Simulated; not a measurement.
# Ni(100) / 2 layers Cu(100) / Ni(100): conductance against the functional

Wanted: the least effort in the functional that serves for the transmission of Ni(100) / 2 layers Cu(100) / Ni(100).

Program: an electronic-structure code. Level of theory: plane-wave DFT, LDA, PAW files, collinear spin; ballistic transport by layer matching (Landauer), zero bias, in the first sound run; inputs show where later runs differ. Results are calculated unless marked as measured.

### Step 1. Set-up

The cell holds 12 atoms: 10 Ni and 2 Cu. Cell: a = 2.492 Å, b = 2.492 Å, c = 21.424 Å, α = 90.0°, β = 90.0°, γ = 90.0°. It derives from Ni and Cu. Regions: lead, 10 atoms (10 Ni); films, 2 atoms (2 Cu). The structure is stacked along c, and the current runs across the ab planes.

As a file:

```cif
data_structure
_symmetry_space_group_name_H-M 'P 1'
_symmetry_Int_Tables_number 1
_cell_length_a 2.4918
_cell_length_b 2.4918
_cell_length_c 21.4240
_cell_angle_alpha 90.000
_cell_angle_beta 90.000
_cell_angle_gamma 90.000
_cell_volume 133.03
loop_
_atom_site_label
_atom_site_type_symbol
_atom_site_fract_x
_atom_site_fract_y
_atom_site_fract_z
_atom_site_occupancy
Ni1 Ni 0.00000 0.00000 0.04112 1
Ni2 Ni 0.50000 0.50000 0.12337 1
Ni3 Ni 0.00000 0.00000 0.20561 1
Ni4 Ni 0.50000 0.50000 0.28785 1
Ni5 Ni 0.00000 0.00000 0.37010 1
Cu6 Cu 0.50000 0.50000 0.45561 1
Cu7 Cu 0.00000 0.00000 0.54439 1
Ni8 Ni 0.50000 0.50000 0.62990 1
Ni9 Ni 0.00000 0.00000 0.71215 1
Ni10 Ni 0.50000 0.50000 0.79439 1
Ni11 Ni 0.00000 0.00000 0.87663 1
Ni12 Ni 0.50000 0.50000 0.95888 1
```

### Step 2. Rung 1

This rung of a ladder sets the functional to lda, with a cutoff of 420 eV. Energies from -0.27 to 0.27 eV in steps of 0.036 eV cover the slope of the Fermi function at 300 K, so the program can form a conductance.

Input file input.yaml:

```yaml
crystal:
  lattice:
    - [2.4918442969, 0.0, 0.0]
    - [0.0, 2.4918442969, 0.0]
    - [0.0, 0.0, 21.4239840643]
  atoms:
    - { symbol: Ni, position: [0.0, 0.0, 0.0411221366], spin: 1.0 }
    - { symbol: Ni, position: [0.5, 0.5, 0.1233664099], spin: 1.0 }
    - { symbol: Ni, position: [0.0, 0.0, 0.2056106832], spin: 1.0 }
    - { symbol: Ni, position: [0.5, 0.5, 0.2878549565], spin: 1.0 }
    - { symbol: Ni, position: [0.0, 0.0, 0.3700992297], spin: 1.0 }
    - { symbol: Cu, position: [0.5, 0.5, 0.4556106832] }
    - { symbol: Cu, position: [0.0, 0.0, 0.5443893168] }
    - { symbol: Ni, position: [0.5, 0.5, 0.6299007703], spin: 1.0 }
    - { symbol: Ni, position: [0.0, 0.0, 0.7121450435], spin: 1.0 }
    - { symbol: Ni, position: [0.5, 0.5, 0.7943893168], spin: 1.0 }
    - { symbol: Ni, position: [0.0, 0.0, 0.8766335901], spin: 1.0 }
    - { symbol: Ni, position: [0.5, 0.5, 0.9588778634], spin: 1.0 }
magnetization:
  spin_polarized: true
kpoints:
  mp_grid: { grid: [13, 13, 2] }
hamiltonian:
  xc: lda
scf:
  occupations: { method: fermi_dirac, width: 0.1 }
output:
  transmission:
    leads: [[0, 1]]
    kmesh: [20, 20]
    e_range: [-0.27, 0.27]
    de: 0.036
```

The run is started by

```sh
$ dft run input.yaml --threads 4 --pin off --max-ram 8192MiB --backend cpu --events-out ev --progress --plain --runs-dir out
```

Numbers of over 12 decimals in the logs are rounded to 6 here.

What it wrote:

```text
Engine: dft, aarch64-unknown-linux-gnu
Pseudopotentials: kind: paw
Pseudopotential: Ni, paw, valence charge 18, recommended cutoff 420 eV (normal), Ni.paw
Pseudopotential: Cu, paw, valence charge 19, recommended cutoff 420 eV (normal), Cu.paw
Functional definition: SPW92
  exchange = slater_x
  correlation = pw_c
Crystal: 12 atoms, lattice volume = 133.028 Å³
Basis set: ecut = 420 eV, 2583 PW (Γ)
Bands: 137, of which v1, the nominal top of the filled ones, is band 109 counted from 1 (108 counted from 0)
Symmetry: 16 space group operations
Space group: P4/nmm (ITA 129), of the structure as read, at distance tolerance 5.1e-5 Å
Magnetic group: BNS 129.411 (UNI 1071), of the structure as read, at distance tolerance 5.1e-5 Å
k-points: 56 of 338
Non-local potential: Ni, projectors of the file, l = 0: 3, l = 1: 2, l = 2: 3, l = 3: 1
Non-local potential: Cu, projectors of the file, l = 0: 3, l = 1: 2, l = 2: 3, l = 3: 1
PAW form: soft (Blöchl's): semilocal exchange-correlation on the pseudo side does not see the compensation charge
PAW frozen core: Ni, regenerated for the run's functional, and the local potential with it (the file was generated under x = pbe(κ = 0.804, μ = 0.219515), c = pbe(β = 0.066725))
PAW frozen core: Cu, regenerated for the run's functional, and the local potential with it (the file was generated under x = pbe(κ = 0.804, μ = 0.219515), c = pbe(β = 0.066725))
PAW one-centre angular grid: Ni, 590 points (default); XC on 64 Gauss nodes
PAW one-centre angular grid: Cu, 590 points (default); XC on 64 Gauss nodes
Initial density: superposition of atomic densities (chi_scale 0.1, normalization cell)
Starting moments: Σ|m| = 10 μB on 10 of 12 sites
Initial wavefunctions: pseudopotential atomic-orbital guess
Functional: x = slater, c = lda
SCF iter   1: F=—  HF=-70837.507214 eV  |F-HF|=—  |Δ(HF+E_count)|=         —  Δρ=2.51e-1 (↑2.39e-1 ↓2.51e-1)  dr2=9.87e2  dr2_m=8.28e0  M=3.151 μB ∫|m|=3.387 μB  β_m=0.30  ethr=3.10e-3  ⟨swp⟩=4.6  Hψ=45698  notcnv=0  defer=525
Mixer restart at iter 1: flushing history
preconditioner: auto → Kerker (q_TF=auto, 2.962 Å⁻¹)  [metal: Δε(μ)=0.003 eV  Ē_g=8.697 eV  σ=0.100 eV  W_gap=0.01  n_scr=64 (ndim 8)  ℏωp=35.6 eV  f_vac=0.000  D(μ)=24.11/eV (n_scr^D=434)]
spin=Collinear: Kerker preconditioning applied to the charge; magnetization (m = ρ↑ − ρ↓) channel mixes plain (no charge-response kernel on spin).
SCF iter   2: F=—  HF=-70853.640304 eV  |F-HF|=—  |Δ(HF+E_count)|=    1.61e1  Δρ=1.17e-1 (↑1.08e-1 ↓1.17e-1)  dr2=4.22e1  dr2_m=3.15e-1  M=7.422 μB ∫|m|=7.920 μB  β_m=0.26  ethr=3.10e-3  ⟨swp⟩=3.4  Hψ=41882  notcnv=0  defer=1310
SCF iter   3: F=—  HF=-70840.791675 eV  |F-HF|=—  |Δ(HF+E_count)|=    1.28e1  Δρ=3.79e-2 (↑3.61e-2 ↓3.79e-2)  dr2=2.99e0  dr2_m=6.87e-2  M=6.752 μB ∫|m|=7.255 μB  β_m=0.39  ethr=3.10e-3  ⟨swp⟩=3.1  Hψ=37412  notcnv=0  defer=1404
SCF iter   4: F=—  HF=-70842.492444 eV  |F-HF|=—  |Δ(HF+E_count)|=    1.70e0  Δρ=6.59e-2 (↑3.87e-2 ↓6.59e-2)  dr2=6.48e1  dr2_m=6.39e-1  M=5.555 μB ∫|m|=6.041 μB  β_m=0.37  ethr=1.37e-3  ⟨swp⟩=3.0  Hψ=32728  notcnv=0  defer=1420  recentre
SCF iter   5: F=—  HF=-70844.467618 eV  |F-HF|=—  |Δ(HF+E_count)|=    1.98e0  Δρ=1.57e-2 (↑6.97e-3 ↓1.57e-2)  dr2=5.48e0  dr2_m=1.09e-1  M=5.647 μB ∫|m|=6.241 μB  β_m=0.44  ethr=1.37e-3  ⟨swp⟩=2.1  Hψ=23003  notcnv=0  defer=1460
SCF iter   6: F=—  HF=-70844.854575 eV  |F-HF|=—  |Δ(HF+E_count)|=   3.87e-1  Δρ=2.37e-2 (↑1.06e-2 ↓2.37e-2)  dr2=1.08e1  dr2_m=9.27e-2  M=5.406 μB ∫|m|=5.993 μB  β_m=0.43  ethr=1.37e-3  ⟨swp⟩=2.0  Hψ=18442  notcnv=0  defer=1501
SCF iter   7: F=—  HF=-70845.109126 eV  |F-HF|=—  |Δ(HF+E_count)|=   2.55e-1  Δρ=3.47e-2 (↑2.42e-2 ↓3.47e-2)  dr2=1.17e1  dr2_m=6.29e-2  M=5.347 μB ∫|m|=5.913 μB  β_m=0.34  ethr=1.37e-3  ⟨swp⟩=2.0  Hψ=19518  notcnv=0  defer=1505
SCF iter   8: F=—  HF=-70844.921720 eV  |F-HF|=—  |Δ(HF+E_count)|=   1.87e-1  Δρ=2.52e-2 (↑1.60e-2 ↓2.52e-2)  dr2=8.82e0  dr2_m=4.90e-2  M=5.427 μB ∫|m|=6.000 μB  β_m=0.27  ethr=1.37e-3  ⟨swp⟩=2.0  Hψ=18427  notcnv=0  defer=1512
SCF iter   9: F=—  HF=-70844.779915 eV  |F-HF|=—  |Δ(HF+E_count)|=   1.42e-1  Δρ=2.50e-2 (↑1.60e-2 ↓2.50e-2)  dr2=8.60e0  dr2_m=5.42e-2  M=5.496 μB ∫|m|=6.062 μB  β_m=0.21  ethr=1.37e-3  ⟨swp⟩=1.8  Hψ=16075  notcnv=0  defer=1511
[...]
SCF iter  20: F=—  HF=-70844.826980 eV  |F-HF|=—  |Δ(HF+E_count)|=   1.30e-5  Δρ=4.18e-5 (↑1.49e-5 ↓4.18e-5)  dr2=5.87e-6  dr2_m=6.68e-7  M=5.578 μB ∫|m|=6.201 μB  β_m=0.57  ethr=1.12e-8  ⟨swp⟩=2.0  Hψ=22506  notcnv=0  defer=1502
SCF iter  21: F=—  HF=-70844.826981 eV  |F-HF|=—  |Δ(HF+E_count)|=   5.22e-7  Δρ=3.50e-5 (↑1.47e-5 ↓3.50e-5)  dr2=1.15e-5  dr2_m=1.93e-7  M=5.577 μB ∫|m|=6.201 μB  β_m=0.48  ethr=2.69e-9  ⟨swp⟩=1.0  Hψ=15407  notcnv=0  defer=1502
SCF iter  22: F=—  HF=-70844.826981 eV  |F-HF|=—  |Δ(HF+E_count)|=   1.80e-8  Δρ=1.79e-5 (↑1.06e-5 ↓1.79e-5)  dr2=1.37e-6  dr2_m=3.02e-8  M=5.577 μB ∫|m|=6.201 μB  β_m=0.42  ethr=2.69e-9  ⟨swp⟩=1.0  Hψ=15344  notcnv=0  defer=1502
SCF iter  23: F=—  HF=-70844.826981 eV  |F-HF|=—  |Δ(HF+E_count)|=   1.12e-7  Δρ=8.65e-6 (↑5.59e-6 ↓8.65e-6)  dr2=3.73e-7  dr2_m=1.99e-8  M=5.577 μB ∫|m|=6.201 μB  β_m=0.45  ethr=6.30e-10  ⟨swp⟩=2.0  Hψ=19167  notcnv=0  defer=1502
SCF iter  24: F=—  HF=-70844.826981 eV  |F-HF|=—  |Δ(HF+E_count)|=   1.22e-8  Δρ=8.08e-6 (↑4.34e-6 ↓8.08e-6)  dr2=8.16e-7  dr2_m=9.26e-9  M=5.577 μB ∫|m|=6.201 μB  β_m=0.39  ethr=1.71e-10  ⟨swp⟩=2.0  Hψ=20309  notcnv=0  defer=1502
SCF iter  25: F=—  HF=-70844.826981 eV  |F-HF|=—  |Δ(HF+E_count)|=   4.08e-8  Δρ=6.45e-6 (↑1.78e-6 ↓6.45e-6)  dr2=8.60e-8  dr2_m=1.35e-8  M=5.577 μB ∫|m|=6.201 μB  β_m=0.38  ethr=1.71e-10  ⟨swp⟩=1.0  Hψ=15344  notcnv=0  defer=1502
SCF iter  26: F=—  HF=-70844.826981 eV  |F-HF|=—  |Δ(HF+E_count)|=   1.57e-8  Δρ=2.95e-6 (↑1.61e-6 ↓2.95e-6)  dr2=3.19e-8  dr2_m=1.73e-9  M=5.577 μB ∫|m|=6.201 μB  β_m=0.54  ethr=3.95e-11  ⟨swp⟩=1.5  Hψ=16104  notcnv=0  defer=1502
SCF iter  27: F=—  HF=-70844.826981 eV  |F-HF|=—  |Δ(HF+E_count)|=   3.62e-8  Δρ=7.48e-6 (↑2.40e-6 ↓7.48e-6)  dr2=2.26e-7  dr2_m=8.53e-9  M=5.577 μB ∫|m|=6.201 μB  β_m=0.43  ethr=1.46e-11  ⟨swp⟩=2.0  Hψ=23131  notcnv=0  defer=1502
SCF iter  28: F=—  HF=-70844.826981 eV  |F-HF|=—  |Δ(HF+E_count)|=   3.94e-9  Δρ=4.76e-6 (↑1.30e-6 ↓4.76e-6)  dr2=2.67e-7  dr2_m=4.01e-9  M=5.577 μB ∫|m|=6.201 μB  β_m=0.47  ethr=1.46e-11  ⟨swp⟩=1.0  Hψ=15344  notcnv=0  defer=1502
SCF iter  29: F=-70844.826981 eV  HF=-70844.826981 eV  |F-HF|=2.97e-8  |Δ(HF+E_count)|=   1.63e-9  Δρ=2.21e-6 (↑7.94e-7 ↓2.21e-6)  dr2=3.05e-8  dr2_m=7.84e-10  M=5.577 μB ∫|m|=6.201 μB  ethr=1.46e-11  ⟨swp⟩=8.0  Hψ=56721  notcnv=0
SCF 1 converged in 29 iterations: F = -70844.826981 eV  dr2 = 3.05e-8
  greatest PAW one-centre occupation: 1.002 electrons in one spin orbital (limit 2), on the Ni atom at site 9 (counted from 0), in its partial waves of l = 1
transmission: 423 of 4224 steps passed
transmission: 847 of 4224 steps passed
[...]
transmission: 4224 of 4224 steps passed
SCF converged after 29 iterations
Magnetization: 5.5771 μB (111.7886 up, 106.2114 down)
Absolute magnetization: 6.2136 μB (∫|ρ↑−ρ↓|, with the PAW one-centre terms)
Spin contamination: 0.0662 ħ² per cell (⟨S²⟩ above its minimum at these occupations)
Per-site moments (μB) at R_I (Å): [(0.631669, 1.027886), (0.630788, 1.027886), (0.638252, 1.027886), (0.598249, 1.027886), (0.425276, 1.027886), (-0.00333256, 1.027886), (-0.00333256, 1.027886), (0.425276, 1.027886), (0.598249, 1.027886), (0.638252, 1.027886), (0.630788, 1.027886), (0.631669, 1.027886)]
Free energy (F): -70844.826981 eV
Harris-Foulkes:  -70844.826981 eV  (|F-HF|=2.97e-8)
Internal energy: -70844.239198 eV  (E = F + TS)
E sigma→0 (E₀):  -70844.533089 eV
Entropy (-TS):   -0.587782 eV (-48.982 meV/atom)
Fermi energy:    17.301727 eV
--- Per-component energies (eV) ---
  E_band       = -3629.099293
  E_kinetic    = 3428.273619
  E_local      = -42611.569280  (includes V_loc(G=0)·N_el)
  E_nonlocal   = 7173.644633
  E_hartree    = 17930.449022
  E_xc         = -1022.757639
  E_vxc        = -1324.378556  (∫ρ·V_xc dr)
  E_paw        = -18815.526500  (= ΣΔE_a)
  E_vpaw       = -6155.980802  (= ΣTr[D̂ρ^β])
  E_aug_tail   = 0.005142  (compensation charges beyond the density's cutoff)
  E_ewald      = -36931.998719
  E_core_change = 5.240525  (= ΣΔE_core)
  E_smearing   = -0.587782  (= −TS)
  E_closure    = -0.000000  (closes the sum)
  Σ components = -70844.826981   (vs F -70844.826981, Δ=0.00e0)
--- Band table (eV; the first three rows and the last of 112) ---
  k-point 0 ↑: bands = [... 105 lower, 16.4679, 16.5803, 16.6834, 16.6850, 16.6850, 16.7659, 16.8281, 16.8281, ... 24 higher]
  k-point 1 ↑: bands = [... 105 lower, 16.5797, 16.6494, 16.6494, 16.6840, 16.7486, 16.7656, 16.8533, 16.8579, ... 24 higher]
  k-point 2 ↑: bands = [... 105 lower, 16.4749, 16.5585, 16.5867, 16.6214, 16.6870, 16.7077, 16.7777, 16.8130, ... 24 higher]
  k-point 55 ↓: bands = [... 105 lower, 17.6262, 17.6914, 17.6982, 19.5516, 19.6111, 20.1842, 20.2589, 21.1271, ... 24 higher]
--- Transmission ---
  basis      : 57 plane waves across, 32 finite elements along
  points     : 66, standing for a mesh of 20 x 20
  filling    : by the input's occupations and mesh, since the crystals that have channels conduct as metals do. If one of these is a semiconductor, that mesh has misplaced its level
  energies   : 16 from -0.270000 to 0.270000 eV about the Fermi level, 0.036000 eV apart; the leads are filled to 0.000000 eV, and channels, transmission and decay are at 0.018000 eV
  crystal 0  : Ni1, at the sites [0, 1], period 1.7620 Å, over 17.62 Å; its Hamiltonian steps by up to 0.7 meV
    offset         : up to 0.0000 Å between an atom of the period and one for which it stands
    filled         : 12.9 meV under the level at which it is neutral
    channels       : 7.825000e-1 up, 2.340000e0 down
    conductance    : 1.9115e15 S/m² at 300 K; may be off by some 0.0 % by where its bands' edges are placed, 4.1 % from the k-mesh, 0.6 % from the distance to neutral
    slowest decay  : 0.0525 /Å at (0.5000, 0.3500)
  junction   : crystal 0 to crystal 0, 0.69 to 20.35 Å
    transmission   : 7.288854e-1 up, 6.926933e-1 down
    conductance    : 8.6166e14 S/m² at 300 K (8.8530e14 on every other point, 8.5794e14 on every other energy)
    error estimate : 0.4 % from the energy spacing and 0.3 % from band edges of the leads and from resonances (wavevectors taken as independent; lower de), 4.0 % from the k-mesh, 0.4 % from the steps of its leads' Hamiltonians or their offsets (lay more layers), 0.3 % from the distance to neutral
    resistance     : 1.4457e-4 Ω µm² beyond half of each lead's own
```

Run time: 2.6 min. Hardware: 4 threads of Arm Neoverse V2, shared host; peak memory 1.7 GiB; 10 min of CPU time.

Numbers from this step:

- free energy: -70844.8270 eV
- energy at zero smearing: -70844.5331 eV
- Fermi energy: 17.30 eV
- magnetization: 5.577 μB
- absolute magnetization: 6.214 μB
- cell area: 6.209 Å²
- step of the lead's potential: 0.7 meV
- ballistic conductance of the lead: 1.91e15 S/m²
- estimated errors of the lead's conductance: 0, 4.1, 0.6 % (band edges, k-mesh, distance from neutral)
- lead conductance per cell: 1.532 G₀
- conductance of the junction: 8.62e14 S/m²
- junction conductance per cell: 0.6905 G₀
- estimated errors of the junction's conductance: 0.4, 0.3, 4, 0.4, 0.3 % (energy step, band edges, k-mesh, leads' steps, distance from neutral)
- area resistance that the stack adds (contact term taken off, spin by spin): 0.1446 fΩ m²

Per spin. The transmission, zone mean by energy, zero at the Fermi level:

```csv
energy (eV),T up,T down
-0.270,0.621,0.606
-0.234,0.621,0.642
-0.198,0.630,0.635
-0.162,0.648,0.641
-0.126,0.690,0.663
-0.090,0.705,0.638
-0.054,0.722,0.600
-0.018,0.727,0.667
0.018,0.729,0.693
0.054,0.730,0.665
0.090,0.731,0.625
0.126,0.731,0.596
0.162,0.731,0.593
0.198,0.731,0.590
0.234,0.742,0.602
0.270,0.750,0.606
```

Per spin. Table of open channels, zone mean by energy, zero at the Fermi level:

```csv
energy (eV),lead up,lead down
-0.270,0.693,1.97
-0.234,0.693,2.05
-0.198,0.752,2.03
-0.162,0.723,2.04
-0.126,0.762,2.04
-0.090,0.782,2.05
-0.054,0.782,2.05
-0.018,0.782,2.41
0.018,0.782,2.34
0.054,0.782,2.38
0.090,0.782,2.47
0.126,0.782,2.17
0.162,0.782,1.90
0.198,0.782,1.56
0.234,0.843,1.28
0.270,0.843,1.13
```

Transmission over k1 and k2. At -0.0180 eV from the Fermi level (the log's summary may quote the solved energy on the other side of it), spin up.

Ten even steps from '0' (0.00) to '9' (1.00):
```
00000000099900000000
00089889999999889800
00899999999999999980
00999999999999999990
00899999999999999980
00899999999999999980
00999999999999999990
00999999999999999990
09999999999999999999
69999999999999999999
09999999999999999999
00999999999999999990
00999999999999999990
00899999999999999980
00899999999999999980
00999999999999999990
00899999999999999980
00089889999999889800
00000000099900000000
00000000006000000000
```
Columns: k1 (b1) from -0.5 to 0.45; rows upwards: k2 (b2) from -0.5 to 0.45.

The lead's potential steps by 0.7 meV from period to period, small in itself. The program estimates the junction's conductance to 4 % from the k-mesh, 0.3 % from the leads' distance from neutral and 0.4 % from their steps.

By hand: 1/G − 1/G_lead = 1/0.8617 − 1/1.911 = 0.637 fΩ m² with G in 10¹⁵ S/m²; the program, which takes the two spins apart, gives 0.145.

### Step 3. Rung 2

This rung of a ladder sets the functional to pbesol, with a cutoff of 420 eV.

This step: plane-wave DFT, PBEsol, PAW files, collinear spin; ballistic transport by layer matching (Landauer), zero bias.

Changes to input.yaml since step 2:

```diff
@@ -23,3 +23,3 @@
 hamiltonian:
-  xc: lda
+  xc: pbesol
 scf:
```

What it wrote:

```text
[...]
Crystal: 12 atoms, lattice volume = 133.028 Å³
Basis set: ecut = 420 eV, 2583 PW (Γ)
Bands: 137, of which v1, the nominal top of the filled ones, is band 109 counted from 1 (108 counted from 0)
Symmetry: 16 space group operations
[...]
k-points: 56 of 338
[...]
Starting moments: Σ|m| = 10 μB on 10 of 12 sites
[...]
points     : 66, standing for a mesh of 20 x 20
[...]
filled         : 13.9 meV under the level at which it is neutral
    channels       : 7.825000e-1 up, 2.300000e0 down
[...]
slowest decay  : 0.0227 /Å at (0.4500, 0.3500)
  junction   : crystal 0 to crystal 0, 0.69 to 20.35 Å
    transmission   : 7.321490e-1 up, 6.603150e-1 down
[...]
resistance     : 1.3243e-4 Ω µm² beyond half of each lead's own
[key lines of the parts left out:]
SCF converged after 27 iterations
Magnetization: 5.8355 μB (111.9177 up, 106.0823 down)
Free energy (F): -71227.278748 eV
Fermi energy:    17.586550 eV
```

It took 2.6 min on 4 threads; peak memory 1.7 GiB.

This step gave:

| Item | Value |
| --- | --- |
| free energy | -71227.2787 eV |
| energy at zero smearing | -71226.9946 eV |
| Fermi energy | 17.59 eV |
| magnetization | 5.835 μB |
| absolute magnetization | 6.665 μB |
| step of the lead's potential | 1.1 meV |
| ballistic conductance of the lead | 1.88e15 S/m² |
| estimated errors of the lead's conductance | 0, 4.4, 0.7 % (band edges, k-mesh, distance from neutral) |
| lead conductance per cell | 1.504 G₀ |
| conductance of the junction | 8.63e14 S/m² |
| junction conductance per cell | 0.6919 G₀ |
| estimated errors of the junction's conductance | 0.4, 1.1, 4.3, 1554, 0.1 % (energy step, band edges, k-mesh, leads' steps, distance from neutral) |
| area resistance that the stack adds (contact term taken off, spin by spin) | 0.1324 fΩ m² |

Per spin. The transmission, zone mean by energy, zero at the Fermi level:

```csv
energy (eV),T up,T down
-0.270,0.629,0.593
-0.234,0.652,0.619
-0.198,0.686,0.645
-0.162,0.701,0.649
-0.126,0.722,0.674
-0.090,0.728,0.632
-0.054,0.730,0.612
-0.018,0.732,0.662
0.018,0.732,0.660
0.054,0.732,0.666
0.090,0.732,0.628
0.126,0.732,0.594
0.162,0.736,0.592
0.198,0.753,0.589
0.234,0.752,0.607
0.270,0.750,0.615
```

The conductance of the junction is 8.6e14 S/m², 0.20 % over the 8.6e14 S/m² of the last finished run, within the error estimates, leads' steps apart, of 4 and 4.3 %. The estimate from the leads' steps, 1554 %, is larger still.

### Step 4. Rung 3

This rung of a ladder sets the functional to pbe, with a cutoff of 420 eV.

This step: plane-wave DFT, PBE, PAW files, collinear spin; ballistic transport by layer matching (Landauer), zero bias.

Changes to input.yaml since step 3:

```diff
@@ -23,3 +23,3 @@
 hamiltonian:
-  xc: pbesol
+  xc: pbe
 scf:
```

What it wrote:

```text
[...]
Crystal: 12 atoms, lattice volume = 133.028 Å³
Basis set: ecut = 420 eV, 2583 PW (Γ)
Bands: 137, of which v1, the nominal top of the filled ones, is band 109 counted from 1 (108 counted from 0)
Symmetry: 16 space group operations
[...]
k-points: 56 of 338
[...]
Starting moments: Σ|m| = 10 μB on 10 of 12 sites
[...]
points     : 66, standing for a mesh of 20 x 20
[...]
filled         : 13.7 meV under the level at which it is neutral
    channels       : 7.825000e-1 up, 2.270000e0 down
[...]
slowest decay  : 0.0395 /Å at (0.4500, 0.3500)
  junction   : crystal 0 to crystal 0, 0.69 to 20.35 Å
    transmission   : 7.317235e-1 up, 6.504376e-1 down
[...]
resistance     : 1.3399e-4 Ω µm² beyond half of each lead's own
[key lines of the parts left out:]
SCF converged after 24 iterations
Magnetization: 5.8464 μB (111.9232 up, 106.0768 down)
Free energy (F): -71647.765650 eV
Fermi energy:    17.775777 eV
```

Run time: 2.4 min. Hardware: 4 threads; peak memory 1.7 GiB.

Numbers from this step:

- free energy: -71647.7657 eV
- energy at zero smearing: -71647.4874 eV
- Fermi energy: 17.78 eV
- magnetization: 5.846 μB
- absolute magnetization: 6.742 μB
- step of the lead's potential: 1.4 meV
- ballistic conductance of the lead: 1.85e15 S/m²
- estimated errors of the lead's conductance: 0, 4.7, 0.7 % (band edges, k-mesh, distance from neutral)
- lead conductance per cell: 1.479 G₀
- conductance of the junction: 8.56e14 S/m²
- junction conductance per cell: 0.6860 G₀
- estimated errors of the junction's conductance: 0, 0.2, 4.3, 2.7, 0 % (energy step, band edges, k-mesh, leads' steps, distance from neutral)
- area resistance that the stack adds (contact term taken off, spin by spin): 0.1340 fΩ m²

Per spin. Table of transmission, zone mean by energy, zero at the Fermi level:

```csv
energy (eV),T up,T down
-0.270,0.630,0.588
-0.234,0.644,0.623
-0.198,0.686,0.686
-0.162,0.701,0.657
-0.126,0.709,0.647
-0.090,0.726,0.633
-0.054,0.729,0.631
-0.018,0.731,0.647
0.018,0.732,0.650
0.054,0.732,0.640
0.090,0.732,0.620
0.126,0.732,0.594
0.162,0.734,0.592
0.198,0.753,0.589
0.234,0.752,0.608
0.270,0.751,0.608
```

The conductance of the junction is 8.6e14 S/m², 0.85 % under the 8.6e14 S/m² of the last finished run, within the error estimates, leads' steps apart, of 4.3 and 4.3 %.

[end of part 1 of 2]

[Logs are printed without paths, hosts, clocks, repeated set-up lines and the standing remarks that a program may print on its own settings, such as how far it seeks lower states.]

[Hosts, paths, dates, database ids (printed as entryN), source tags and the programs' standing remarks are cut or masked in the printed files.]
